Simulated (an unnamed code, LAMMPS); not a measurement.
# Free surface of ionic liquid MMIM+ acetate at 300 K (92 atoms): a short ab initio trajectory, part 2 of 2

Aim: follow free surface of ionic liquid MMIM+ acetate at 300 K (92 atoms) for a short time with forces from DFT, then look at structure and electrons in the last frame.

unnamed code; Kohn-Sham DFT, PBE+D3(BJ), PAW (set soft_2), plane waves.

The cell: 28 C, 8 N, 48 H and 8 O. The network of contacts between molecules at the start is that of the classical potential that made the cell. The Brillouin zone is sampled at Γ only, in a cell whose shortest periodic width is 9 Å.

So far. Step 4 (Dynamics at 300 K): Over the second half of 255 fs the temperature averages 309 K with swings of 22 K r.m.s. The conserved energy stays within 0.13 meV/atom, peak to peak. From first frame to last H has the largest mean square displacement, 1.7 Å² at the end; the farthest move is 3.39 Å. The run spans 0.26 ps, too short for its means to be equilibrium values.

## Step 6: Single point at the last frame

The last frame is solved once more, with the analyses that the dynamics left out.

Contents of input.yaml:

```yaml
crystal:
  lattice:
    - [8.89919, 0.0, 0.0]
    - [0.0, 8.89919, 0.0]
    - [0.0, 0.0, 23.65416]
  atoms:
    - { symbol: C, position: [0.76867, 0.7689, 0.32598] }
    - { symbol: "N", position: [0.67732, 0.76995, 0.37934] }
    - { symbol: C, position: [0.70004, 0.66739, 0.42381] }
    - { symbol: C, position: [0.58589, 0.68623, 0.4617] }
    - { symbol: "N", position: [0.48534, 0.79073, 0.43904] }
    - { symbol: C, position: [0.35543, 0.84221, 0.47276] }
    - { symbol: C, position: [0.54303, 0.84242, 0.38835] }
    - { symbol: H, position: [0.75309, 0.87025, 0.29933] }
    - { symbol: H, position: [0.882, 0.76047, 0.34078] }
    - { symbol: H, position: [0.74883, 0.66753, 0.30103] }
    - { symbol: H, position: [0.78163, 0.57281, 0.42066] }
    - { symbol: H, position: [0.56324, 0.64462, 0.50503] }
    - { symbol: H, position: [0.37677, 0.79326, 0.51423] }
    - { symbol: H, position: [0.35201, 0.96638, 0.47915] }
    - { symbol: H, position: [0.25289, 0.8088, 0.45291] }
    - { symbol: H, position: [0.49281, 0.9298, 0.36121] }
    - { symbol: C, position: [0.35334, 0.11093, 0.69946] }
    - { symbol: "N", position: [0.42118, 0.12265, 0.64184] }
    - { symbol: C, position: [0.53782, 0.02463, 0.62374] }
    - { symbol: C, position: [0.56671, 0.0627, 0.57129] }
    - { symbol: "N", position: [0.49624, 0.20257, 0.56002] }
    - { symbol: C, position: [0.5258, 0.30443, 0.51212] }
    - { symbol: C, position: [0.40164, 0.2266, 0.60125] }
    - { symbol: H, position: [0.23863, 0.07167, 0.69948] }
    - { symbol: H, position: [0.4239, 0.03042, 0.71996] }
    - { symbol: H, position: [0.36657, 0.22119, 0.71846] }
    - { symbol: H, position: [0.56805, 0.92567, 0.64933] }
    - { symbol: H, position: [0.63466, 0.0141, 0.53786] }
    - { symbol: H, position: [0.56688, 0.24248, 0.47506] }
    - { symbol: H, position: [0.42862, 0.37179, 0.5048] }
    - { symbol: H, position: [0.61703, 0.38348, 0.52529] }
    - { symbol: H, position: [0.31721, 0.31271, 0.60488] }
    - { symbol: C, position: [0.94422, 0.83037, 0.54608] }
    - { symbol: "N", position: [0.00725, 0.69653, 0.5744] }
    - { symbol: C, position: [0.00379, 0.55454, 0.55105] }
    - { symbol: C, position: [0.02385, 0.44982, 0.59203] }
    - { symbol: "N", position: [0.03639, 0.53421, 0.64165] }
    - { symbol: C, position: [0.05661, 0.48466, 0.70063] }
    - { symbol: C, position: [0.02682, 0.6781, 0.63072] }
    - { symbol: H, position: [0.81786, 0.82633, 0.54872] }
    - { symbol: H, position: [0.99052, 0.93662, 0.55923] }
    - { symbol: H, position: [0.9533, 0.80744, 0.49965] }
    - { symbol: H, position: [0.98167, 0.5416, 0.50586] }
    - { symbol: H, position: [0.0204, 0.32898, 0.59095] }
    - { symbol: H, position: [0.98112, 0.38239, 0.70543] }
    - { symbol: H, position: [0.171, 0.44378, 0.7082] }
    - { symbol: H, position: [0.02218, 0.57676, 0.72864] }
    - { symbol: H, position: [0.03404, 0.7787, 0.65737] }
    - { symbol: C, position: [0.42183, 0.29205, 0.34509] }
    - { symbol: "N", position: [0.27223, 0.3023, 0.31877] }
    - { symbol: C, position: [0.19546, 0.17987, 0.29309] }
    - { symbol: C, position: [0.07467, 0.24107, 0.26796] }
    - { symbol: "N", position: [0.07573, 0.3944, 0.27715] }
    - { symbol: C, position: [0.97051, 0.50275, 0.25904] }
    - { symbol: C, position: [0.1919, 0.42739, 0.31068] }
    - { symbol: H, position: [0.52137, 0.28195, 0.31545] }
    - { symbol: H, position: [0.4493, 0.38721, 0.36901] }
    - { symbol: H, position: [0.44287, 0.19244, 0.36918] }
    - { symbol: H, position: [0.24051, 0.06795, 0.29115] }
    - { symbol: H, position: [0.97056, 0.18758, 0.25225] }
    - { symbol: H, position: [0.96968, 0.51317, 0.21062] }
    - { symbol: H, position: [0.85854, 0.46198, 0.26882] }
    - { symbol: H, position: [0.99912, 0.60009, 0.28066] }
    - { symbol: H, position: [0.21295, 0.54232, 0.32353] }
    - { symbol: C, position: [0.39904, 0.69077, 0.22809] }
    - { symbol: C, position: [0.34541, 0.80516, 0.27756] }
    - { symbol: O, position: [0.41363, 0.92793, 0.28116] }
    - { symbol: O, position: [0.23753, 0.76147, 0.31057] }
    - { symbol: H, position: [0.3035, 0.62282, 0.22095] }
    - { symbol: H, position: [0.41423, 0.74403, 0.18724] }
    - { symbol: H, position: [0.48932, 0.62939, 0.24579] }
    - { symbol: C, position: [0.51934, 0.61313, 0.67467] }
    - { symbol: C, position: [0.47687, 0.64426, 0.60913] }
    - { symbol: O, position: [0.57648, 0.7015, 0.58121] }
    - { symbol: O, position: [0.34955, 0.61165, 0.58966] }
    - { symbol: H, position: [0.57632, 0.71698, 0.6895] }
    - { symbol: H, position: [0.42448, 0.58033, 0.70343] }
    - { symbol: H, position: [0.60836, 0.52969, 0.66957] }
    [... 8 atom lines left out ...]
    - { symbol: C, position: [0.9122, 0.094, 0.68694] }
    - { symbol: O, position: [0.98886, 0.97598, 0.68245] }
    - { symbol: O, position: [0.90556, 0.19031, 0.64811] }
    - { symbol: H, position: [0.77685, 0.23525, 0.75549] }
    - { symbol: H, position: [0.7784, 0.04083, 0.76893] }
    - { symbol: H, position: [0.94922, 0.15734, 0.77968] }
kpoints:
  mp_grid: { grid: [1, 1, 1] }
hamiltonian:
  xc: pbe
  dispersion: d3bj
scf:
  occupations: { method: fixed }
output:
  forces: true
  populations: true
  dos:
    method: { smearing: { sigma: 0.08 } }
    de: 0.1
    projected: { site_lists: { C: [C], H: [H], "N": ["N"], O: [O] } }
  eigenvalues: true
  write_density: true
  write_potential: true
  volumetric_format: npy
  elf: true
```

Command:

```console
dft run input.yaml --threads 4 --pin off --max-ram 8192MiB --backend cpu --events-out ev --progress --plain --runs-dir out
```

Run time: 13 s. Hardware: 4 threads of Arm Neoverse V2, shared host; peak memory 1.6 GiB.

The program notes that the exchange-correlation potential is rough where the density is thin.

The run gave:

```yaml
free_energy: -15403.1376 eV
free_energy_per_atom: -167.4254 eV/atom
scf_cycles: 10
r_m_s_force_component: 0.8475 eV/Å
longest_force: 3.837 eV/Å
fermi_energy: -1.672 eV
spacing_of_highest_filled_and_lowest_empty_level: 2.562 eV
spilling_of_the_projection: 0.01468
```

Length of the force by element:

| element | coordination | atoms | mean length of the force (eV/Å) | spread | least | most |
| --- | --- | --- | --- | --- | --- | --- |
| C | all | 28 | 1.90 | 0.850 | 0.469 | 3.84 |
| H | all | 48 | 0.802 | 0.404 | 0.0563 | 2.16 |
| N | all | 8 | 1.46 | 0.335 | 0.741 | 1.84 |
| O | all | 8 | 1.33 | 0.892 | 0.415 | 3.52 |

Löwdin charges by element (they lack the spilled electrons, 0.040 e an atom on average):

| element | coordination | atoms | mean charge (e) | spread | least | most |
| --- | --- | --- | --- | --- | --- | --- |
| C | all | 28 | -0.103 | 0.336 | -0.568 | 0.555 |
| H | all | 48 | 0.221 | 0.0234 | 0.161 | 0.259 |
| N | all | 8 | 0.0484 | 0.0135 | 0.0288 | 0.0695 |
| O | all | 8 | -0.559 | 0.0195 | -0.592 | -0.534 |

Density of states as counts of states in windows of 1 eV (from the Fermi level), total and the larger projections:

| from (eV) | to (eV) | total | C p | H s | O p | N p | C s |
| --- | --- | --- | --- | --- | --- | --- | --- |
| -14 | -13 | 7.2 | 0.6 | 2.0 | 0.0 | 1.1 | 3.2 |
| -13 | -12 | 8.8 | 1.0 | 2.6 | 0.1 | 0.4 | 4.3 |
| -12 | -11 | 9.4 | 3.2 | 1.1 | 0.0 | 3.2 | 1.5 |
| -11 | -10 | 6.6 | 2.6 | 1.2 | 0.0 | 0.8 | 1.4 |
| -10 | -9 | 8.0 | 3.5 | 2.0 | 0.0 | 1.1 | 1.0 |
| -9 | -8 | 4.4 | 2.0 | 0.4 | 0.0 | 1.8 | 0.0 |
| -8 | -7 | 30.8 | 13.3 | 5.5 | 2.4 | 6.1 | 1.8 |
| -7 | -6 | 25.7 | 13.6 | 6.1 | 1.1 | 3.4 | 0.6 |
| -6 | -5 | 37.5 | 19.9 | 8.5 | 5.4 | 1.8 | 0.2 |
| -5 | -4 | 16.0 | 6.3 | 2.7 | 5.5 | 0.3 | 0.1 |
| -4 | -3 | 11.5 | 3.7 | 1.8 | 2.3 | 3.6 | 0.0 |
| -3 | -2 | 7.0 | 4.8 | 0.4 | 0.1 | 1.6 | 0.0 |
| -2 | -1 | 8.3 | 3.1 | 0.0 | 4.9 | 0.2 | 0.0 |
| -1 | 0 | 18.2 | 1.9 | 0.2 | 15.4 | 0.0 | 0.3 |
| 0 | 1 | 0.8 | 0.0 | 0.0 | 0.8 | 0.0 | 0.0 |
| 1 | 2 | 0.0 | 0.0 | 0.0 | 0.0 | 0.0 | 0.0 |
| 2 | 3 | 6.0 | 3.1 | 0.5 | 0.0 | 2.0 | 0.1 |
| 3 | 4 | 15.9 | 7.0 | 2.5 | 0.1 | 1.4 | 0.9 |
| 4 | 5 | 21.1 | 4.3 | 3.7 | 1.4 | 0.4 | 1.2 |

The curve was stored every 0.10 eV, coarse against its broadening of 0.08 eV, so these counts are rough.

With fixed occupations the program's Fermi level is the highest filled level; weight inside the gap is the broadening of levels at its edges.

Between -23 and -14 eV lie 48 more states.

The levels nearest the highest filled one (over half full), pooled over k-points and spins:

| level less the highest filled one (eV) | occupation |
| --- | --- |
| -0.638 | 2 |
| -0.621 | 2 |
| -0.523 | 2 |
| -0.194 | 2 |
| -0.138 | 2 |
| 0 | 2 |
| 2.56 | 0 |
| 2.58 | 0 |
| 2.76 | 0 |
| 3.16 | 0 |
| 3.22 | 0 |
| 3.23 | 0 |

Planar average of the electrostatic potential energy along the normal, with the Fermi level as zero, after a running mean with a triangular window 4 Å wide at its base:

| height (Å) | potential energy (eV) |
| --- | --- |
| 0.0 | 4.18 |
| 0.7 | 4.16 |
| 1.3 | 4.15 |
| 2.1 | 4.13 |
| 2.7 | 4.09 |
| 3.4 | 3.95 |
| 4.0 | 3.67 |
| 4.7 | 2.85 |
| 5.3 | 1.77 |
| 6.1 | 0.25 |
| 6.7 | -0.51 |
| 7.4 | -0.42 |
| 8.1 | 0.41 |
| 8.7 | 0.91 |
| 9.5 | 0.96 |
| 10.1 | 0.72 |
| 10.8 | 0.55 |
| 11.4 | 0.53 |
| 12.1 | 0.37 |
| 12.7 | 0.03 |
| 13.5 | -0.49 |
| 14.0 | -0.66 |
| 14.8 | -0.58 |
| 15.4 | -0.34 |
| 16.1 | 0.15 |
| 16.9 | 0.99 |
| 17.4 | 1.91 |
| 18.2 | 2.95 |
| 18.8 | 3.60 |
| 19.5 | 4.02 |
| 20.1 | 4.19 |
| 20.8 | 4.23 |
| 21.4 | 4.23 |
| 22.2 | 4.21 |
| 22.8 | 4.20 |
| 23.5 | 4.18 |

ELF in the cb plane at fractional x = 0.004, with atoms of N and C and H and O within 0.2 Å of it. It is the smooth field of the valence electrons, not physical close to the nuclei.

Ten even steps from '0' (0.00 × 1e-1) to '9' (9.97 × 1e-1), each cell a mean:
```
00000000000000000000000000023210005999810488
00000000000000000000000000000000236999920268
00000000000000000000000000000025776899710024
00000000000000000000000000000169997666300122
00000000000000000000000100000179998566411588
00000000000000000000001100000158985588644799
00000000000000001110000000000013321463476589
00000000000111014885100000000000000463385146
00000000013665436999600000000001444588654565
00000000037999867999820000000016998546314786
00000000148999986898500001221007999415525656
00000000158999984364100024554104999558757757
00000000037999975564100047887301686468427766
00000000013576545886410158887400011145445422
00000000000011013677510168886200000037997200
00000000000000002466410146763001320039998200
00000000000000123455300023321136884028994000
00000000000002578765310001112368997103521244
00000000000014799986420000013557986200003676
00000000000025899985420000026766764100025765
00000000000014799863220000169997532000024543
00000000000002477521100000399997420000001111
00000000000000122100000000499997200011000025
00000000000000000000000000289973001588300268
```
Columns run along c (16.0 Å, from fractional 0.00 to 0.68 of the cell), rows up along b (8.9 Å). Atoms in or near the plane, at fractional coordinates: N at (0.57, 0.70), C at (0.55, 0.55), C at (0.59, 0.45), H at (0.56, 0.94), H at (0.51, 0.54), H at (0.59, 0.33), H at (0.28, 0.60), H at (0.45, 0.10).

Valence density in the cb plane at fractional x = 0.004, with atoms of N and C and H and O within 0.2 Å of it. It is the smooth field of the valence electrons, not physical close to the nuclei.

Ten steps, logarithmic in the rise over the least value, from '0' (0.0 e/Å³) to '9' (6.6 e/Å³), each cell a mean:
```
00000000000000124542012589963100000000000000
00000000000001235653102478752100000000000000
00000000000012346653101245431000000000000000
00000000000124456643112232210000000000000000
00000000000124556654224542100000000000000000
00000000000023345776555653100000000000000000
00000000000011235788767653100000000000000000
10000000000001135888777642111000000000000000
31000000000012346776667642223210000000000000
42000000000023566765467753356420000000000000
42000000000025677765568865566520000000000000
42000122210024566776678866665420000000000000
42101244421012345677766655665310000000000000
42111356531001123467654335665210000000000000
53111366531100001357642124664200000000000000
42101245432111101256631112443100000000000000
32000123322333211135421111221000000000000000
32000011234565421012222221110001000000000000
31000001235676421001123432110112210000000000
21000001245665420000124443211123320000000000
11000001256654210000123334322223320000000000
00000000256542100000012244432122210000000000
00000000134321000000001356642111100000000000
00000000011110011211002589863100000000000000
```
Columns run along c (16.0 Å, from fractional 0.30 to 0.97 of the cell), rows up along b (8.9 Å). Atoms in or near the plane, at fractional coordinates: N at (0.57, 0.70), C at (0.55, 0.55), C at (0.59, 0.45), H at (0.56, 0.94), H at (0.51, 0.54), H at (0.59, 0.33), H at (0.73, 0.58), H at (0.45, 0.10), O at (0.68, 0.98).

Mean Löwdin charges: C -0.10, H +0.22, N +0.05, O -0.56 e (they miss 1.5 % of the electrons, so they add up to more than the cell's charge). The largest share in the top eV of filled states is O p (86 % of the projected weight), and in the lowest eV of empty states C p (55 % of the projected weight). The potential slopes across the vacuum by 0.022 eV/Å: the slab bears a dipole, and with periodic images along the normal there is no flat vacuum level to read.

The surroundings of C20, which bears the longest force, nearest first, numbered as they follow in the input and with coordinates relative to it.

| atom | x | y | z | distance (Å) | Löwdin charge (e) | Fx | Fy | Fz (eV/Å) |
| --- | --- | --- | --- | --- | --- | --- | --- | --- |
| C20 | 0.00 | 0.00 | 0.00 | 0.00 | -0.04 | 1.63 | 1.79 | -2.97 |
| H28 | 0.60 | -0.43 | -0.79 | 1.09 | 0.23 | 0.21 | 0.01 | 0.34 |
| C19 | -0.26 | -0.34 | 1.24 | 1.31 | -0.02 | -2.15 | -0.97 | 2.45 |
| N21 | -0.63 | 1.24 | -0.27 | 1.42 | 0.05 | 0.33 | -1.31 | -1.25 |
| N18 | -1.30 | 0.53 | 1.67 | 2.18 | 0.03 | 0.78 | -0.80 | 0.40 |
| C23 | -1.47 | 1.46 | 0.71 | 2.19 | 0.09 | -1.07 | 0.33 | 2.01 |
| H27 | 0.01 | -1.22 | 1.85 | 2.21 | 0.23 | -0.05 | 0.53 | -0.52 |
| C22 | -0.36 | 2.15 | -1.40 | 2.59 | -0.35 | 1.22 | -0.17 | 0.74 |
| H29 | 0.00 | 1.60 | -2.28 | 2.78 | 0.24 | -0.05 | 0.02 | 0.01 |
| H14 | -1.91 | -0.86 | -2.18 | 3.02 | 0.20 | 0.26 | -0.46 | -0.42 |
| H31 | 0.45 | 2.85 | -1.09 | 3.09 | 0.22 | -0.36 | -0.50 | -0.15 |
| H40 | 2.24 | -2.10 | -0.53 | 3.12 | 0.21 | 0.78 | 0.18 | 0.74 |
| O74 | 0.09 | -3.21 | 0.23 | 3.22 | -0.54 | 3.00 | 1.35 | -1.25 |
| H13 | -1.69 | -2.40 | -1.35 | 3.23 | 0.24 | -0.55 | -0.32 | 0.25 |
| H32 | -2.22 | 2.22 | 0.79 | 3.24 | 0.25 | 0.06 | 0.62 | -0.20 |
| H83 | 2.76 | 0.76 | -1.59 | 3.27 | 0.20 | -0.83 | -0.24 | 0.58 |

## Step 7: Outcome

```yaml
mean_temperature_second_half: 309.1 K
temperature_swing_second_half: 22.1 K
slope_of_the_conserved_energy_against_time_by_least_squares: -0.1651 meV/atom/ps
free_energy_per_atom: -167.4254 eV/atom
r_m_s_force_component: 0.8475 eV/Å
spacing_of_highest_filled_and_lowest_empty_level: 2.562 eV
wall_time_of_the_3_dft_runs: 31 min
```

In words: Over the second half of 255 fs the temperature averages 309 K with swings of 22 K r.m.s. The conserved energy stays within 0.13 meV/atom, peak to peak. The run spans 0.26 ps, too short for its means to be equilibrium values. Filled and empty levels are parted by 2.56 eV (at Γ alone); a semilocal functional tends to put such gaps too low.

Caveats: The slab bears a dipole and has periodic images along its normal, so a spurious field crosses the vacuum.

[Logs are printed without paths, hosts, clocks, repeated set-up lines and the standing remarks that a program may print on its own settings, such as how far it seeks lower states.]

[Hosts, paths, dates, database ids (printed as entryN), source tags and the programs' standing remarks are cut or masked in the printed files.]
